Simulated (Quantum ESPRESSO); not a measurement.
# ZnCu: valence-band photoemission, part 4 of 18

Wanted: projected DOS of ZnCu, weighted into photoemission and X-ray emission spectra, at several levels of theory.

Quantum ESPRESSO 7.5; DFT, LDA, plane waves, ultrasoft GBRV pseudopotentials, scalar-relativistic (the session's first sound run).

So far. Step 2 (The base run: self-consistent run): The run ends at a pressure of -9.85 GPa.

## Step 4: Projected DOS and spectra (continued)

Shapes are the site's partial DOS without matrix elements, which overweights lines from ligand s bands. Emission peaks, by row:

```
      line  energy (eV)  height (%)
Zn L-alpha       -7.449         100
Cu L-alpha       -3.049         100
```

The spectra weight each projected shell by its atomic cross section (Dirac–Hartree–Slater) and angular factor, for linear light with the analyser at 54.7° from the polarisation. Broadening, on top of any smearing of the DOS itself: a Gaussian of 0.45 eV and a Lorentzian of 0.05 eV plus 0.03 times the binding energy (full widths), Fermi edge at 20 K. Curves are cut 10 eV under the photon energy, above any shell that the free atom's threshold puts out of reach, or at the lower edge of the window: 11.2 eV at 21.2 eV, 12 eV at 40.8 eV, 12 eV at 400 eV, 12 eV at 1486.7 eV and 12 eV at 5414.7 eV. Dipole terms alone, which is rough above 3 keV; no background, satellites or final-state effects.

How the area divides among the shells (%):

```
shell  21.2 eV  40.8 eV  400 eV  1486.7 eV  5414.7 eV
Zn 4s      0.1      0.2     0.2        1.3       10.8
Zn 4p      1.4      0.1     0.2        0.7        2.4
Zn 3d     33.5     44.2    57.2       57.5       48.7
Cu 4s      0.1      0.1     0.1        0.6        4.9
Cu 3d     64.4     55.4    42.3       39.5       32.0
```

Cross sections used, in Mb an electron:

```
shell  21.2 eV  40.8 eV  400 eV  1486.7 eV  5414.7 eV
Zn 4s    0.018    0.047  0.0038     4.0e-4     2.8e-5
Zn 4p     0.12    0.013  0.0013     9.7e-5     2.9e-6
Zn 3d     0.39     0.76   0.066     0.0011     8.0e-6
Cu 4s    0.027    0.035  0.0027     2.8e-4     1.9e-5
Cu 3d     0.80     1.00   0.051     8.0e-4     5.5e-6
```

At the Fermi level the DOS is 0.54 states/eV a cell, and on the broadened curves Cu 4p holds 36 % of the total there.

## Step 5: The base run: bands

The bands are solved at chosen points on the fixed potential.

Contents of bands.in:

```
&control
  calculation = 'bands'
  prefix = 'pes'
  outdir = './tmp'
  pseudo_dir = './pp'
  verbosity = 'high'
/
&system
  ibrav = 0
  nat = 2
  ntyp = 2
  ecutwfc = 40.0
  ecutrho = 200.0
  occupations = 'smearing'
  nbnd = 28
  smearing = 'fd'
  degauss = 0.00367
/
&electrons
  conv_thr = 1.2e-08
  mixing_beta = 0.5
  electron_maxstep = 120
  diago_full_acc = .true.
/
ATOMIC_SPECIES
Zn 65.3800 zn_lda_v1.uspp.F.UPF
Cu 63.5460 cu_lda_v1.2.uspp.F.UPF
CELL_PARAMETERS angstrom
 2.945000000 0.000000000 0.000000000
 0.000000000 2.945000000 0.000000000
 0.000000000 0.000000000 2.945000000
ATOMIC_POSITIONS crystal
Zn 0.500000000 0.500000000 0.500000000
Cu 0.000000000 0.000000000 0.000000000
K_POINTS crystal
92
 0.00000000 0.00000000 0.00000000 1
 0.00000000 0.03333333 0.00000000 1
 0.00000000 0.06666667 0.00000000 1
 0.00000000 0.10000000 0.00000000 1
 0.00000000 0.13333333 0.00000000 1
 0.00000000 0.16666667 0.00000000 1
 ! [... 84 more points ...]
 0.50000000 0.50000000 0.03333333 1
 0.50000000 0.50000000 0.00000000 1
```

Command:

```bash
$ OMP_NUM_THREADS=1 mpirun -n 4 pw.x -nk 4 -in bands.in > bands.out
```

Output:

```text
[banner, memory and clock lines left out]
Program PWSCF v.7.5 starts

          URL

     Atomic positions and unit cell read from directory:
     ./tmp/pes.save/

     Message from routine setup:
     using ibrav=0 with symmetry is DISCOURAGED, use correct ibrav instead

     G-vector sticks info

     bravais-lattice index     =            0
     lattice parameter (alat)  =       5.5652  a.u.
     unit-cell volume          =     172.3664 (a.u.)^3
     number of atoms/cell      =            2
     number of atomic types    =            2
     number of electrons       =        39.00
     number of Kohn-Sham states=           28
     kinetic-energy cutoff     =      40.0000  Ry
     charge density cutoff     =     200.0000  Ry
     Exchange-correlation= SLA  PZ   NOGX NOGC
                           (   1   1   0   0   0   0   0)

     celldm(1)=   5.565243  celldm(2)=   0.000000  celldm(3)=   0.000000
     celldm(4)=   0.000000  celldm(5)=   0.000000  celldm(6)=   0.000000

     crystal axes: (cart. coord. in units of alat)
               a(1) = (   1.000000   0.000000   0.000000 )
               a(2) = (   0.000000   1.000000   0.000000 )
               a(3) = (   0.000000   0.000000   1.000000 )

     reciprocal axes: (cart. coord. in units 2 pi/alat)
               b(1) = (  1.000000  0.000000  0.000000 )
               b(2) = (  0.000000  1.000000  0.000000 )
               b(3) = (  0.000000  0.000000  1.000000 )

     PseudoPot. # 1 for Zn read from file:
     ./pp/zn_lda_v1.uspp.F.UPF
     Pseudo is Ultrasoft, Zval = 20.0
     Generated by new atomic code, or converted to UPF format
     Using radial grid of  943 points,  6 beta functions with:
                l(1) =   0
                l(2) =   0
                l(3) =   1
                l(4) =   1
                l(5) =   2
                l(6) =   2
     Q(r) pseudized with  8 coefficients,  rinner =    1.100   1.100   1.100
                                                       1.100   1.100

     PseudoPot. # 2 for Cu read from file:
     ./pp/cu_lda_v1.2.uspp.F.UPF
     Pseudo is Ultrasoft + core correction, Zval = 19.0
     Generated by new atomic code, or converted to UPF format
     Using radial grid of  867 points,  6 beta functions with:
                l(1) =   0
                l(2) =   0
                l(3) =   1
                l(4) =   1
                l(5) =   2
                l(6) =   2
     Q(r) pseudized with  8 coefficients,  rinner =    1.150   1.150   1.150
                                                       1.150   1.150

     atomic species   valence    mass     pseudopotential
     Zn               20.00    65.38000     Zn( 1.00)
     Cu               19.00    63.54600     Cu( 1.00)

     48 Sym. Ops., with inversion, found

                                    s                        frac. trans.

      isym =  1     identity

 cryst.   s( 1) = (     1          0          0      )
                  (     0          1          0      )
                  (     0          0          1      )

 cart.    s( 1) = (  1.0000000  0.0000000  0.0000000 )
                  (  0.0000000  1.0000000  0.0000000 )
                  (  0.0000000  0.0000000  1.0000000 )

      isym =  2     180 deg rotation - cart. axis [0,0,1]

 cryst.   s( 2) = (    -1          0          0      )
                  (     0         -1          0      )
                  (     0          0          1      )

 cart.    s( 2) = ( -1.0000000  0.0000000  0.0000000 )
                  (  0.0000000 -1.0000000  0.0000000 )
                  (  0.0000000  0.0000000  1.0000000 )

      isym =  3     180 deg rotation - cart. axis [0,1,0]

 cryst.   s( 3) = (    -1          0          0      )
                  (     0          1          0      )
                  (     0          0         -1      )

 cart.    s( 3) = ( -1.0000000  0.0000000  0.0000000 )
                  (  0.0000000  1.0000000  0.0000000 )
                  (  0.0000000  0.0000000 -1.0000000 )

      isym =  4     180 deg rotation - cart. axis [1,0,0]

 cryst.   s( 4) = (     1          0          0      )
                  (     0         -1          0      )
                  (     0          0         -1      )

 cart.    s( 4) = (  1.0000000  0.0000000  0.0000000 )
                  (  0.0000000 -1.0000000  0.0000000 )
                  (  0.0000000  0.0000000 -1.0000000 )

      isym =  5     180 deg rotation - cart. axis [1,1,0]

 cryst.   s( 5) = (     0          1          0      )
[...]
cart.    s( 5) = (  0.0000000  1.0000000  0.0000000 )
[...]
isym =  6     180 deg rotation - cart. axis [1,-1,0]

 cryst.   s( 6) = (     0         -1          0      )
[...]
cart.    s( 6) = (  0.0000000 -1.0000000  0.0000000 )
[...]
isym =  7      90 deg rotation - cart. axis [0,0,-1]

 cryst.   s( 7) = (     0         -1          0      )
[...]
cart.    s( 7) = (  0.0000000  1.0000000  0.0000000 )
[...]
isym =  8      90 deg rotation - cart. axis [0,0,1]

 cryst.   s( 8) = (     0          1          0      )
[...]
cart.    s( 8) = (  0.0000000 -1.0000000  0.0000000 )
[...]
isym =  9     180 deg rotation - cart. axis [1,0,1]

 cryst.   s( 9) = (     0          0          1      )
[...]
cart.    s( 9) = (  0.0000000  0.0000000  1.0000000 )
[...]
isym = 10     180 deg rotation - cart. axis [-1,0,1]

 cryst.   s(10) = (     0          0         -1      )
[...]
cart.    s(10) = (  0.0000000  0.0000000 -1.0000000 )
[...]
isym = 11      90 deg rotation - cart. axis [0,1,0]

 cryst.   s(11) = (     0          0         -1      )
[...]
cart.    s(11) = (  0.0000000  0.0000000  1.0000000 )
[...]
isym = 12      90 deg rotation - cart. axis [0,-1,0]

 cryst.   s(12) = (     0          0          1      )
[...]
cart.    s(12) = (  0.0000000  0.0000000 -1.0000000 )
[...]
isym = 13     180 deg rotation - cart. axis [0,1,1]

 cryst.   s(13) = (    -1          0          0      )
[...]
cart.    s(13) = ( -1.0000000  0.0000000  0.0000000 )
[...]
isym = 14     180 deg rotation - cart. axis [0,1,-1]

 cryst.   s(14) = (    -1          0          0      )
[...]
cart.    s(14) = ( -1.0000000  0.0000000  0.0000000 )
[...]
isym = 15      90 deg rotation - cart. axis [-1,0,0]

 cryst.   s(15) = (     1          0          0      )
[...]
k(   15) = (   0.0000000   0.4666667   0.0000000), wk =   0.0217391
        k(   16) = (   0.0000000   0.5000000   0.0000000), wk =   0.0217391
[...]
cryst. coord.
[...]
k(   85) = (   0.5000000   0.5000000   0.2333333), wk =   0.0217391
        k(   86) = (   0.5000000   0.5000000   0.2000000), wk =   0.0217391
        k(   87) = (   0.5000000   0.5000000   0.1666667), wk =   0.0217391
        k(   88) = (   0.5000000   0.5000000   0.1333333), wk =   0.0217391
        k(   89) = (   0.5000000   0.5000000   0.1000000), wk =   0.0217391
        k(   90) = (   0.5000000   0.5000000   0.0666667), wk =   0.0217391
        k(   91) = (   0.5000000   0.5000000   0.0333333), wk =   0.0217391
        k(   92) = (   0.5000000   0.5000000   0.0000000), wk =   0.0217391

     Dense  grid:     8217 G-vectors     FFT dimensions: (  25,  25,  25)

     Smooth grid:     5887 G-vectors     FFT dimensions: (  24,  24,  24)

     Dynamical RAM for                 wfc:       0.31 MB

     Dynamical RAM for     wfc (w. buffer):       0.31 MB

     Dynamical RAM for           str. fact:       0.25 MB

     Dynamical RAM for           local pot:       0.00 MB

     Dynamical RAM for          nlocal pot:       0.40 MB

     Dynamical RAM for                qrad:       2.27 MB

     Dynamical RAM for          rho,v,vnew:       0.73 MB

     Dynamical RAM for           G-vectors:       0.52 MB

     Dynamical RAM for          h,s,v(r/c):       0.14 MB

     Dynamical RAM for          <psi|beta>:       0.02 MB

     Dynamical RAM for                 psi:       0.63 MB

     Dynamical RAM for                hpsi:       0.63 MB

     Dynamical RAM for                spsi:       0.63 MB

     Dynamical RAM for      wfcinit/wfcrot:       0.65 MB

     Dynamical RAM for           addusdens:       5.95 MB

     The potential is recalculated from file :
     ./tmp/pes.save/charge-density

     Starting wfcs are   26 randomized atomic wfcs +    2 random wfcs

     Band Structure Calculation
     Davidson diagonalization with overlap

     Computing kpt #:     1  of    23 on this pool

     Computing kpt #:     2  of    23 on this pool

     Computing kpt #:     3  of    23 on this pool

     Computing kpt #:     4  of    23 on this pool

     Computing kpt #:     5  of    23 on this pool

     Computing kpt #:     6  of    23 on this pool

     Computing kpt #:     7  of    23 on this pool

     Computing kpt #:     8  of    23 on this pool

     Computing kpt #:     9  of    23 on this pool

     Computing kpt #:    10  of    23 on this pool

     Computing kpt #:    11  of    23 on this pool

     Computing kpt #:    12  of    23 on this pool

     Computing kpt #:    13  of    23 on this pool

     Computing kpt #:    14  of    23 on this pool

     Computing kpt #:    15  of    23 on this pool

     Computing kpt #:    16  of    23 on this pool

     Computing kpt #:    17  of    23 on this pool

     Computing kpt #:    18  of    23 on this pool

     Computing kpt #:    19  of    23 on this pool

     Computing kpt #:    20  of    23 on this pool

     Computing kpt #:    21  of    23 on this pool

     Computing kpt #:    22  of    23 on this pool

     Computing kpt #:    23  of    23 on this pool

     ethr =  3.08E-11,  avg # of iterations = 27.6

     End of band structure calculation

          k = 0.0000 0.0000 0.0000 (   739 PWs)   bands (ev):

  -110.2347 -96.8779 -64.8482 -64.8482 -64.8482 -54.7130 -54.7130 -54.7130
     4.8624   7.3874   7.3874   8.0834   8.0834   8.0834  11.6664  11.6664
    12.5205  12.5205  12.5205  21.3625  21.3625  21.3625  26.6646  26.6646
    27.2681  38.5587  38.5587  38.5587

          k = 0.0000 0.0333 0.0000 (   739 PWs)   bands (ev):

  -110.2347 -96.8779 -64.8483 -64.8482 -64.8482 -54.7131 -54.7130 -54.7130
     4.8826   7.3898   7.3918   8.0816   8.0816   8.0843  11.6651  11.6684
    12.5133  12.5133  12.5196  21.1488  21.3937  21.3937  26.6749  26.8039
    27.3859  38.2749  38.4285  38.4285

          k = 0.0000 0.0667 0.0000 (   739 PWs)   bands (ev):

  -110.2347 -96.8779 -64.8484 -64.8482 -64.8482 -54.7134 -54.7129 -54.7129
     4.9431   7.3968   7.4049   8.0763   8.0763   8.0871  11.6614  11.6742
    12.4924  12.4924  12.5171  20.5967  21.4867  21.4867  26.7060  26.9807
    27.8918  37.6326  37.8899  37.8899

          k = 0.0000 0.1000 0.0000 (   743 PWs)   bands (ev):

  -110.2347 -96.8778 -64.8487 -64.8482 -64.8482 -54.7140 -54.7129 -54.7129
     5.0435   7.4082   7.4265   8.0676   8.0676   8.0915  11.6552  11.6827
    12.4589  12.4589  12.5130  19.8594  21.6401  21.6401  26.7579  27.0732
    28.7558  36.8714  37.0680  37.0680

          k = 0.0000 0.1333 0.0000 (   743 PWs)   bands (ev):

  -110.2347 -96.8778 -64.8491 -64.8481 -64.8481 -54.7147 -54.7129 -54.7129
     5.1830   7.4235   7.4561   8.0560   8.0560   8.0974  11.6469  11.6923
    12.4151  12.4151  12.5076  19.0410  21.8515  21.8515  26.8310  27.1513
    29.8062  36.0879  36.1707  36.1707

          k = 0.0000 0.1667 0.0000 (   739 PWs)   bands (ev):

  -110.2347 -96.8777 -64.8495 -64.8481 -64.8481 -54.7156 -54.7128 -54.7128
[...]
30.9659  35.2612  35.2612  35.3170

          k = 0.0000 0.2000 0.0000 (   739 PWs)   bands (ev):

[...]
32.1999  34.3592  34.3592  34.5733

          k = 0.0000 0.2333 0.0000 (   743 PWs)   bands (ev):

[...]
33.4725  33.4725  33.4881  33.8639

          k = 0.0000 0.2667 0.0000 (   743 PWs)   bands (ev):

[...]
32.6054  32.6054  33.1930  33.9346

          k = 0.0000 0.3000 0.0000 (   739 PWs)   bands (ev):

[...]
31.7602  31.7602  32.5629  33.2179

          k = 0.0000 0.3333 0.0000 (   731 PWs)   bands (ev):

[...]
30.9387  30.9387  31.9763  32.5328

          k = 0.0000 0.3667 0.0000 (   735 PWs)   bands (ev):

[...]
30.1419  30.1419  31.4359  31.8885

          k = 0.0000 0.4000 0.0000 (   736 PWs)   bands (ev):

[...]
29.3722  29.3722  30.9479  31.2893

          k = 0.0000 0.4333 0.0000 (   732 PWs)   bands (ev):

[...]
28.6335  28.8903  30.5263  30.7404

          k = 0.0000 0.4667 0.0000 (   740 PWs)   bands (ev):

[...]
28.6734  29.2363  30.2079  30.2573

          k = 0.0000 0.5000 0.0000 (   756 PWs)   bands (ev):

[...]
28.7676  29.4734  29.9741  30.0783

[...]
28.3267  36.0422  36.0422  36.7936

          k = 0.1000 0.1000 0.1000 (   742 PWs)   bands (ev):

[...]
29.4486  34.2751  34.2751  34.9491

          k = 0.1333 0.1333 0.1333 (   733 PWs)   bands (ev):

[...]
30.7893  32.5635  32.5635  33.1142

          k = 0.1667 0.1667 0.1667 (   724 PWs)   bands (ev):

[...]
31.2856  31.2997  31.2997  32.2820

          k = 0.2000 0.2000 0.2000 (   736 PWs)   bands (ev):

[...]
29.5884  32.8025  32.8025  33.6316

          k = 0.2333 0.2333 0.2333 (   736 PWs)   bands (ev):

[...]
27.9726  34.2943  34.4556  34.4556

          k = 0.2667 0.2667 0.2667 (   738 PWs)   bands (ev):

[...]
7.4660   7.7641   7.7641   7.9179   7.9179   8.7534  11.7237  11.7237
    12.2083  12.2083  12.4109  18.1680  18.1680  19.1618  26.4721  26.5696
    26.5696  33.3739  36.2265  36.2265

          k = 0.3000 0.3000 0.3000 (   735 PWs)   bands (ev):

  -110.2342 -96.8768 -64.8512 -64.8512 -64.8512 -54.7187 -54.7186 -54.7186
     7.4962   7.7126   7.7126   8.0039   8.0039   9.3687  11.6014  11.6014
    12.2978  12.2978  12.7726  18.0263  18.0263  19.0482  25.1056  25.3038
    25.3038  31.5318  38.1099  38.1099

          k = 0.3333 0.3333 0.3333 (   729 PWs)   bands (ev):

  -110.2342 -96.8766 -64.8516 -64.8516 -64.8516 -54.7195 -54.7195 -54.7195
     7.4873   7.6564   7.6564   8.0959   8.0959   9.9373  11.4521  11.4521
    12.4128  12.4128  13.3630  18.0012  18.0012  18.9775  23.8899  24.1316
[... further rows ...]
```

The job ended after 4.8 s (4 MPI ranks of Arm Neoverse V2, shared host).

The electronic bands at the labelled points (eV, zero at the Fermi level; # counts the bands kept):

```
          point     #8     #9    #10    #11    #12    #13    #14    #15
              Γ  -3.60  -2.75  -2.75  -2.75   6.10   6.10   6.10  11.40
0.53 of the way  -3.60  -3.08  -3.08  -2.79   0.52   7.95   7.95  12.08
              X  -3.73  -3.31  -3.31  -2.83  -2.03  11.63  11.63  12.21
0.53 of the way  -3.40  -3.07  -2.87  -2.81  -1.96   5.06   5.60  12.54
              M  -2.90  -2.90  -2.51  -1.92  -1.92   1.72   2.03  13.75
0.53 of the way  -3.45  -3.26  -3.06  -2.82   1.84   3.00   8.78  11.86
              Γ  -3.60  -2.75  -2.75  -2.75   6.10   6.10   6.10  11.40
0.47 of the way  -3.48  -3.09  -3.09  -3.05   3.15   3.15   4.06  12.66
              R  -4.33  -2.49  -2.49   3.63   4.33   4.33   4.33   4.54
0.47 of the way  -3.73  -3.09  -2.81  -1.29  -1.23   5.92   6.21   6.60
              X  -3.73  -3.31  -3.31  -2.83  -2.03  11.63  11.63  12.21
      jump to R  -4.33  -2.49  -2.49   3.63   4.33   4.33   4.33   4.54
0.53 of the way  -3.85  -3.02  -2.50   0.16   0.16   2.04   2.47   9.19
              M  -2.90  -2.90  -2.51  -1.92  -1.92   1.72   2.03  13.75
```

Of the bands kept, 2 cross the Fermi level on this path.

(Continued in part 5 of 18.)

[Logs are printed without paths, hosts, clocks, repeated set-up lines and the standing remarks that a program may print on its own settings, such as how far it seeks lower states.]

[Hosts, paths, dates, database ids (printed as entryN), source tags and the programs' standing remarks are cut or masked in the printed files.]

[Maps of the electrostatic potential energy from the unnamed code leave out the sawtooth potential of an applied field or a dipole correction, so their vacuum need not be flat; work functions include it.]

[Peak lists hold at most the 14 tallest peaks of each spectrum; further lines can be left out.]
